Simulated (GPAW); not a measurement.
## Work function of 2H-TiBr2 monolayer at several levels

Aim: the work function of both faces of 2H-TiBr2 monolayer, and its spread over functionals and bases. Where a layer proves gapped, the work function hangs on where the smearing puts the Fermi level, and the band edges take its place.

Method: GPAW, PAW setups; layer in a repeated cell with vacuum, relaxation of atoms and in-plane cell, in the first sound run; inputs show where later runs differ, in GPAW 26.7.0.

### 1. The structure

The cell holds 3 atoms: 2 Br and 1 Ti. Its edges and angles: a = 3.614 Å, b = 3.614 Å, c = 21.552 Å, α = 90.0°, β = 90.0°, γ = 120.0°. Vacuum lies along c.

### 2. Relaxing the atoms

Forces are removed first; all later runs use this geometry.

run.py

```python
import json
import numpy as np
from ase import Atoms
from ase.filters import FrechetCellFilter
from ase.optimize import BFGS
from gpaw import GPAW, PW

slab = Atoms(
    ['Br', 'Ti', 'Br'],
    positions=[
        [-0.00000, 2.08664, 9.00000],
        [0.00000, 0.00000, 10.77582],
        [-0.00000, 2.08664, 12.55165]],
    cell=[[3.61416, 0.0, 0.0], [-1.80708, 3.12995, 0.0], [0.0, 0.0, 21.5516]],
    pbc=[True, True, True])

slab.calc = GPAW(mode=PW(600), xc='PBE', kpts={'size': (9, 9, 1), 'gamma': True},
                 occupations={'name': 'fermi-dirac', 'width': 0.05}, nbands='160%',
                 convergence={'density': 1e-05}, maxiter=200,
                 symmetry={'tolerance': 1e-3}, txt='slab.txt')
result = {}
# The in-plane cell is free; stress needs a cell that repeats along all three vectors
path = []
opt = BFGS(FrechetCellFilter(slab, mask=[1, 1, 0, 0, 0, 1]), maxstep=0.2)
opt.attach(lambda: path.append((slab.get_potential_energy(), slab.positions.tolist(), slab.get_forces().tolist())))
result['relaxed'] = bool(opt.run(fmax=0.02, steps=45))
result['path'] = path
result['cell'] = slab.cell.tolist()
print('in-plane lattice', slab.cell.cellpar().round(4)[[0, 1, 5]])
energy = slab.get_potential_energy()
fermi = slab.calc.get_fermi_level()
v = slab.calc.get_electrostatic_potential().mean((0, 1)) - fermi
n = slab.calc.get_pseudo_density().mean((0, 1))
L = slab.cell[2, 2]
z = np.arange(len(v)) * L / len(v)
low, high = slab.positions[:, 2].min(), slab.positions[:, 2].max()
below, above = np.interp([low - 6.8, high + 6.8], z, v)
slopes = [np.interp(x, z, np.gradient(v, z)) for x in (low - 6.8, high + 6.8)]
eps = np.array([[slab.calc.get_eigenvalues(k, s) for k in range(len(slab.calc.get_ibz_k_points()))]
                for s in range(slab.calc.get_number_of_spins())]) - fermi
top, bottom = eps[eps < 0].max(), eps[eps > 0].min()
dipole = slab.get_dipole_moment()[2]
print(f'energy {energy:.4f} eV, Fermi level {fermi:.4f} eV, dipole {dipole:.5f} e A')
print(f'potential 6.8 A off the faces, from the Fermi level: lower {below:.4f} eV, upper {above:.4f} eV')
print(f'slope of the potential there: lower {slopes[0]:.5f}, upper {slopes[1]:.5f} eV/A')
print(f'nearest levels on the mesh: {top:.4f} and {bottom:.4f} eV')
print('magnetic moment', round(slab.get_magnetic_moment(), 3))
result.update(energy=energy, fermi=fermi, dipole=dipole, below=below, above=above, slopes=slopes, edges=[top, bottom],
              z=z.tolist(), v=v.tolist(), n=n.tolist(), positions=slab.positions.tolist(),
              forces=slab.get_forces(apply_constraint=False).tolist(), moments=slab.get_magnetic_moments().tolist())
json.dump(result, open('result.json', 'w'))
```

The run is started by

```sh
$ OMP_NUM_THREADS=1 OPENBLAS_NUM_THREADS=1 python run.py
```

Log:

```text
Step          Energy          fmax
BFGS:    0      -13.090997        0.938526
BFGS:    1      -13.134030        0.847660
BFGS:    2      -13.266492        0.357083
BFGS:    3      -13.278837        0.117541
BFGS:    4      -13.279146        0.076332
BFGS:    5      -13.279418        0.085657
BFGS:    6      -13.279724        0.073229
BFGS:    7      -13.279973        0.034496
BFGS:    8      -13.280102        0.007267
in-plane lattice [  3.4665   3.4665 120.    ]
energy -13.2801 eV, Fermi level -0.4094 eV, dipole 0.00050 e A
potential 6.8 A off the faces, from the Fermi level: lower 3.5453 eV, upper 3.5434 eV
slope of the potential there: lower 0.00043, upper 0.00041 eV/A
nearest levels on the mesh: -0.3553 and 0.4382 eV
magnetic moment 0.0
```

It took 3.3 min on 1 thread of Intel Xeon Platinum 8375C at 2.90GHz (Ice Lake), shared host; peak memory 0.33 GiB.

This run has no spin polarisation, although Ti can carry a moment.

This step gave:

```
dipole along the normal                    : 5.01e-4 e·Å
levels nearest the Fermi level on the mesh : -0.3553, 0.4382 eV from the Fermi level
```

Table of electrostatic potential energy of an electron (without an applied field's), less the Fermi level, planar mean by z:

| z (Å) | electrostatic potential energy of an electron (without an applied field's), less the Fermi level, planar mean (eV) |
| --- | --- |
| 0 | 3.54 |
| 1 | 3.54 |
| 2 | 3.55 |
| 3 | 3.55 |
| 4 | 3.55 |
| 5 | 3.55 |
| 6 | 3.54 |
| 7 | 3.48 |
| 8 | 1.85 |
| 9 | -16.4 |
| 10 | -4.56 |
| 11 | -12.5 |
| 12 | -8.59 |
| 13 | -5.56 |
| 14 | 3.14 |
| 15 | 3.52 |
| 16 | 3.54 |
| 17 | 3.54 |
| 18 | 3.54 |
| 19 | 3.54 |
| 20 | 3.54 |
| 21 | 3.54 |

The pseudo valence density, planar mean oscillates, so the rows of the table below give means over windows of 1 Å about each position, cut where the curve ends. Its maxima inside the range that stand out by 2 % of the span (Å: e/Å³): 9.5: 0.427, 10.9: 1.17, 12.1: 0.427. Its minima: 10.0: 0.325, 11.6: 0.325.

Pseudo valence density, planar mean against z; means over each step:

| z (Å) | pseudo valence density, planar mean (e/Å³) |
| --- | --- |
| 5 | 1.3e-5 |
| 6 | 2.6e-4 |
| 7 | 0.00609 |
| 8 | 0.125 |
| 9 | 0.381 |
| 10 | 0.446 |
| 11 | 0.825 |
| 12 | 0.383 |
| 13 | 0.296 |
| 14 | 0.0354 |
| 15 | 0.00141 |
| 16 | 6.6e-5 |

The relaxation lowered the energy of the cell by 0.189 eV (energies extrapolated to zero smearing; the optimiser's log prints free energies). The largest force left on a free atom is 0.0056 eV/Å.

### 3. The slab's potential

With the geometry fixed, the planar mean of the potential gives the vacuum level on each side.

This step: GPAW, PAW setups; slab in vacuum (GPAW 26.7.0).

The cell differs from the one that the last finished run ended in (c 21.552 → 21.391 Å).

run.py, as its differences from that of step 2:

```diff
@@ -3,4 +3,2 @@
 from ase import Atoms
-from ase.filters import FrechetCellFilter
-from ase.optimize import BFGS
 from gpaw import GPAW, PW
@@ -10,21 +8,14 @@
     positions=[
-        [-0.00000, 2.08664, 9.00000],
-        [0.00000, 0.00000, 10.77582],
-        [-0.00000, 2.08664, 12.55165]],
-    cell=[[3.61416, 0.0, 0.0], [-1.80708, 3.12995, 0.0], [0.0, 0.0, 21.5516]],
-    pbc=[True, True, True])
+        [0.00000, 2.00138, 9.00000],
+        [0.00000, 0.00000, 10.69541],
+        [0.00000, 2.00138, 12.39083]],
+    cell=[[3.46648, -0.0, 0.0], [-1.73324, 3.00206, 0.0], [0.0, 0.0, 21.3908]],
+    pbc=[True, True, False])
 
-slab.calc = GPAW(mode=PW(600), xc='PBE', kpts={'size': (9, 9, 1), 'gamma': True},
+slab.calc = GPAW(mode=PW(400), xc='PBE', kpts={'size': (9, 9, 1), 'gamma': True},
                  occupations={'name': 'fermi-dirac', 'width': 0.05}, nbands='160%',
                  convergence={'density': 1e-05}, maxiter=200,
+                 poissonsolver={'dipolelayer': 'xy'},
                  symmetry={'tolerance': 1e-3}, txt='slab.txt')
 result = {}
-# The in-plane cell is free; stress needs a cell that repeats along all three vectors
-path = []
-opt = BFGS(FrechetCellFilter(slab, mask=[1, 1, 0, 0, 0, 1]), maxstep=0.2)
-opt.attach(lambda: path.append((slab.get_potential_energy(), slab.positions.tolist(), slab.get_forces().tolist())))
-result['relaxed'] = bool(opt.run(fmax=0.02, steps=45))
-result['path'] = path
-result['cell'] = slab.cell.tolist()
-print('in-plane lattice', slab.cell.cellpar().round(4)[[0, 1, 5]])
 energy = slab.get_potential_energy()
```

Log:

```text
energy -13.2161 eV, Fermi level -0.3833 eV, dipole 0.00027 e A
potential 6.8 A off the faces, from the Fermi level: lower 3.5450 eV, upper 3.5398 eV
slope of the potential there: lower 0.00001, upper -0.00001 eV/A
nearest levels on the mesh: -0.3548 and 0.4374 eV
magnetic moment 0.0
```

It took 13 s on 1 thread; peak memory 0.19 GiB.

Numbers from this step:

| Property | Result |
| --- | --- |
| dipole along the normal | 2.70e-4 e·Å |
| levels nearest the Fermi level on the mesh | -0.3548, 0.4374 eV from the Fermi level |
| upper work function | 3.540 eV |
| lower work function | 3.545 eV |
| upper ionisation energy | 3.895 eV |

Table of electrostatic potential energy of an electron (without an applied field's), less the Fermi level, planar mean by z:

| z (Å) | electrostatic potential energy of an electron (without an applied field's), less the Fermi level, planar mean (eV) |
| --- | --- |
| 0 | 3.54 |
| 1 | 3.55 |
| 2 | 3.55 |
| 3 | 3.55 |
| 4 | 3.55 |
| 5 | 3.54 |
| 6 | 3.54 |
| 7 | 3.45 |
| 8 | 1.35 |
| 9 | -16.9 |
| 10 | -5.12 |
| 11 | -11.1 |
| 12 | -10.4 |
| 13 | -3.79 |
| 14 | 3.23 |
| 15 | 3.53 |
| 16 | 3.54 |
| 17 | 3.54 |
| 18 | 3.54 |
| 19 | 3.54 |
| 20 | 3.54 |
| 21 | 3.54 |

The pseudo valence density, planar mean oscillates, so the rows of the table below give means over windows of 0.5 Å about each position, cut where the curve ends. Its maxima inside the range that stand out by 2 % of the span (Å: e/Å³): 9.41: 0.427, 10.70: 1.21, 11.98: 0.427. Its minima: 9.84: 0.326, 11.55: 0.326.

The pseudo valence density, planar mean by z; means over each step:

| z (Å) | pseudo valence density, planar mean (e/Å³) |
| --- | --- |
| 5.5 | 5.6e-5 |
| 6.0 | 2.6e-4 |
| 6.5 | 0.00123 |
| 7.0 | 0.00577 |
| 7.5 | 0.0304 |
| 8.0 | 0.135 |
| 8.5 | 0.326 |
| 9.0 | 0.384 |
| 9.5 | 0.395 |
| 10.0 | 0.399 |
| 10.5 | 0.941 |
| 11.0 | 0.806 |
| 11.5 | 0.372 |
| 12.0 | 0.405 |
| 12.5 | 0.378 |
| 13.0 | 0.294 |
| 13.5 | 0.0970 |
| 14.0 | 0.0211 |
| 14.5 | 0.00431 |
| 15.0 | 8.3e-4 |
| 15.5 | 1.8e-4 |
| 16.0 | 4.2e-5 |

The layer is gapped, so the Fermi level lies somewhere inside the gap, set by smearing and numerics, and these work functions are no property of the material; the band edges below the vacuum level are. The potential is flat to 1.2e-5 eV/Å where it is read, so the vacuum is wide enough.

### 4. Self-consistent run: xc = "revPBE"

The same geometry under revPBE, to see how far the functional moves the levels against the vacuum.

run.py, as its differences from that of step 3:

```diff
@@ -14,3 +14,3 @@
 
-slab.calc = GPAW(mode=PW(400), xc='PBE', kpts={'size': (9, 9, 1), 'gamma': True},
+slab.calc = GPAW(mode=PW(400), xc='revPBE', kpts={'size': (9, 9, 1), 'gamma': True},
                  occupations={'name': 'fermi-dirac', 'width': 0.05}, nbands='160%',
```

Log:

```text
energy -12.3463 eV, Fermi level -0.2851 eV, dipole 0.00027 e A
potential 6.8 A off the faces, from the Fermi level: lower 3.4409 eV, upper 3.4356 eV
slope of the potential there: lower 0.00001, upper -0.00001 eV/A
nearest levels on the mesh: -0.3569 and 0.4403 eV
magnetic moment 0.0
```

It took 14 s on 1 thread; peak memory 0.19 GiB.

Numbers from this step:

- levels nearest the Fermi level on the mesh: -0.3569, 0.4403 eV from the Fermi level
- upper work function: 3.436 eV
- lower work function: 3.441 eV
- upper ionisation energy: 3.793 eV

The electrostatic potential energy of an electron (without an applied field's), less the Fermi level, planar mean by z:

z (Å), electrostatic potential energy of an electron (without an applied field's), less the Fermi level, planar mean (eV) and a bar from the least value:
```
      0.0        3.4 ##############################
      0.5        3.4 ##############################
      1.0        3.4 ##############################
      1.5        3.4 ##############################
      2.0        3.4 ##############################
      2.5        3.4 ##############################
      3.0        3.4 ##############################
      3.5        3.4 ##############################
      4.0        3.4 ##############################
      4.5        3.4 ##############################
      5.0        3.4 ##############################
      5.5        3.4 ##############################
      6.0        3.4 ##############################
      6.5        3.4 ##############################
      7.0        3.3 ##############################
      7.5        3.0 #############################
      8.0        1.3 ###########################
      8.5       -6.4 ################
      9.0      -17.0 
      9.5       -8.1 #############
     10.0       -5.2 #################
     10.5      -13.0 ######
     11.0      -11.2 #########
     11.5       -4.6 ##################
     12.0      -10.5 ##########
     12.5      -16.1 #
     13.0       -3.9 ###################
     13.5        1.9 ############################
     14.0        3.1 ##############################
     14.5        3.4 ##############################
     15.0        3.4 ##############################
     15.5        3.4 ##############################
     16.0        3.4 ##############################
     16.5        3.4 ##############################
     17.0        3.4 ##############################
     17.5        3.4 ##############################
     18.0        3.4 ##############################
     18.5        3.4 ##############################
     19.0        3.4 ##############################
     19.5        3.4 ##############################
     20.0        3.4 ##############################
     20.5        3.4 ##############################
     21.0        3.4 ##############################
```

The pseudo valence density, planar mean oscillates, so the rows of the table below give means over windows of 1 Å about each position, cut where the curve ends. Its maxima inside the range that stand out by 2 % of the span (Å: e/Å³): 9.4: 0.427, 10.7: 1.21, 12.0: 0.427. Its minima: 9.8: 0.326, 11.6: 0.326.

Pseudo valence density, planar mean against z; means over each step:

| z (Å) | pseudo valence density, planar mean (e/Å³) |
| --- | --- |
| 5 | 1.8e-5 |
| 6 | 3.4e-4 |
| 7 | 0.00770 |
| 8 | 0.151 |
| 9 | 0.386 |
| 10 | 0.491 |
| 11 | 0.775 |
| 12 | 0.386 |
| 13 | 0.274 |
| 14 | 0.0274 |
| 15 | 0.00113 |
| 16 | 5.6e-5 |

Force by atom:

| atom | x (eV/Å) | y (eV/Å) | z (eV/Å) | size |
| --- | --- | --- | --- | --- |
| Br1 | 0.000 | 0.000 | -0.173 | 0.173 |
| Ti2 | 0.000 | 0.000 | 0.000 | 0.000 |
| Br3 | 0.000 | 0.000 | 0.173 | 0.173 |

The highest filled level lies 0.357 eV under the Fermi level, so the ionisation energy from the upper face is 3.436 + 0.357 = 3.793 eV, against 3.895 eV in the base run.

### 5. Self-consistent run: xc = "vdW-DF2"

The same geometry under vdW-DF2, to see how far the functional moves the levels against the vacuum (the van der Waals functionals take revPBE setups).

run.py, as its differences from that of step 4:

```diff
@@ -14,3 +14,3 @@
 
-slab.calc = GPAW(mode=PW(400), xc='revPBE', kpts={'size': (9, 9, 1), 'gamma': True},
+slab.calc = GPAW(mode=PW(400), xc='vdW-DF2', kpts={'size': (9, 9, 1), 'gamma': True},
                  occupations={'name': 'fermi-dirac', 'width': 0.05}, nbands='160%',
```

Log:

```text
energy -189.8558 eV, Fermi level -0.7679 eV, dipole 0.00027 e A
potential 6.8 A off the faces, from the Fermi level: lower 4.0387 eV, upper 4.0335 eV
slope of the potential there: lower -0.00002, upper 0.00002 eV/A
nearest levels on the mesh: -0.3367 and 0.4209 eV
magnetic moment 0.0
```

Wall time 24 s (1 thread); peak memory 0.32 GiB.

This step gave:

| Quantity | Value |
| --- | --- |
| levels nearest the Fermi level on the mesh | -0.3367, 0.4209 eV from the Fermi level |
| upper work function | 4.033 eV |
| lower work function | 4.039 eV |
| upper ionisation energy | 4.370 eV |

The highest filled level lies 0.337 eV under the Fermi level, so the ionisation energy from the upper face is 4.033 + 0.337 = 4.370 eV, against 3.895 eV in the base run.

### 6. Self-consistent run: xc = "LDA"

The same geometry under LDA, to see how far the functional moves the levels against the vacuum.

run.py, as its differences from that of step 5:

```diff
@@ -14,3 +14,3 @@
 
-slab.calc = GPAW(mode=PW(400), xc='vdW-DF2', kpts={'size': (9, 9, 1), 'gamma': True},
+slab.calc = GPAW(mode=PW(400), xc='LDA', kpts={'size': (9, 9, 1), 'gamma': True},
                  occupations={'name': 'fermi-dirac', 'width': 0.05}, nbands='160%',
```

Log:

```text
energy -15.1600 eV, Fermi level -0.6580 eV, dipole 0.00027 e A
potential 6.8 A off the faces, from the Fermi level: lower 3.8072 eV, upper 3.8019 eV
slope of the potential there: lower 0.00001, upper -0.00001 eV/A
nearest levels on the mesh: -0.3491 and 0.4309 eV
magnetic moment 0.0
```

It took 12 s on 1 thread; peak memory 0.18 GiB.

Numbers from this step:

```
dipole along the normal                    : 2.69e-4 e·Å
levels nearest the Fermi level on the mesh : -0.3491, 0.4309 eV from the Fermi level
upper work function                        : 3.802 eV
lower work function                        : 3.807 eV
upper ionisation energy                    : 4.151 eV
```

The electrostatic potential energy of an electron (without an applied field's), less the Fermi level, planar mean by z:

z (Å), electrostatic potential energy of an electron (without an applied field's), less the Fermi level, planar mean (eV) and a bar from the least value:
```
        0        3.8 ##############################
        1        3.8 ##############################
        2        3.8 ##############################
        3        3.8 ##############################
        4        3.8 ##############################
        5        3.8 ##############################
        6        3.8 ##############################
        7        3.7 ##############################
        8        1.6 ###########################
        9      -16.6 
       10       -4.8 #################
       11      -10.7 #########
       12      -10.1 ##########
       13       -3.5 ###################
       14        3.5 ##############################
       15        3.8 ##############################
       16        3.8 ##############################
       17        3.8 ##############################
       18        3.8 ##############################
       19        3.8 ##############################
       20        3.8 ##############################
       21        3.8 ##############################
```

The highest filled level lies 0.349 eV under the Fermi level, so the ionisation energy from the upper face is 3.802 + 0.349 = 4.151 eV, against 3.895 eV in the base run.

### 7. OptPBE vdW: xc = "optPBE-vdW"

The same geometry under optPBE-vdW, to see how far the functional moves the levels against the vacuum (the van der Waals functionals take revPBE setups).

run.py, as its differences from that of step 6:

```diff
@@ -14,3 +14,3 @@
 
-slab.calc = GPAW(mode=PW(400), xc='LDA', kpts={'size': (9, 9, 1), 'gamma': True},
+slab.calc = GPAW(mode=PW(400), xc='optPBE-vdW', kpts={'size': (9, 9, 1), 'gamma': True},
                  occupations={'name': 'fermi-dirac', 'width': 0.05}, nbands='160%',
```

Log:

```text
energy -44.6691 eV, Fermi level -0.6208 eV, dipole 0.00027 e A
potential 6.8 A off the faces, from the Fermi level: lower 3.8357 eV, upper 3.8304 eV
slope of the potential there: lower 0.00001, upper -0.00001 eV/A
nearest levels on the mesh: -0.3456 and 0.4285 eV
magnetic moment 0.0
```

It took 24 s on 1 thread; peak memory 0.32 GiB.

Numbers from this step:

```yaml
dipole_along_the_normal: 2.70e-4 e·Å
levels_nearest_the_fermi_level_on_the_mesh: -0.3456, 0.4285 eV from the Fermi level
upper_work_function: 3.830 eV
lower_work_function: 3.836 eV
upper_ionisation_energy: 4.176 eV
```

Electrostatic potential energy of an electron (without an applied field's), less the Fermi level, planar mean against z:

| z (Å) | electrostatic potential energy of an electron (without an applied field's), less the Fermi level, planar mean (eV) |
| --- | --- |
| 0 | 3.83 |
| 1 | 3.84 |
| 2 | 3.84 |
| 3 | 3.84 |
| 4 | 3.84 |
| 5 | 3.84 |
| 6 | 3.83 |
| 7 | 3.72 |
| 8 | 1.54 |
| 9 | -16.8 |
| 10 | -5.07 |
| 11 | -11.0 |
| 12 | -10.3 |
| 13 | -3.63 |
| 14 | 3.48 |
| 15 | 3.81 |
| 16 | 3.83 |
| 17 | 3.83 |
| 18 | 3.83 |
| 19 | 3.83 |
| 20 | 3.83 |
| 21 | 3.83 |

The highest filled level lies 0.346 eV under the Fermi level, so the ionisation energy from the upper face is 3.830 + 0.346 = 4.176 eV, against 3.895 eV in the base run.

(Continued in part 2 of 2.)

[Logs are printed without paths, hosts, clocks, repeated set-up lines and the standing remarks that a program may print on its own settings, such as how far it seeks lower states.]

[Hosts, paths, dates, database ids (printed as entryN), source tags and the programs' standing remarks are cut or masked in the printed files.]
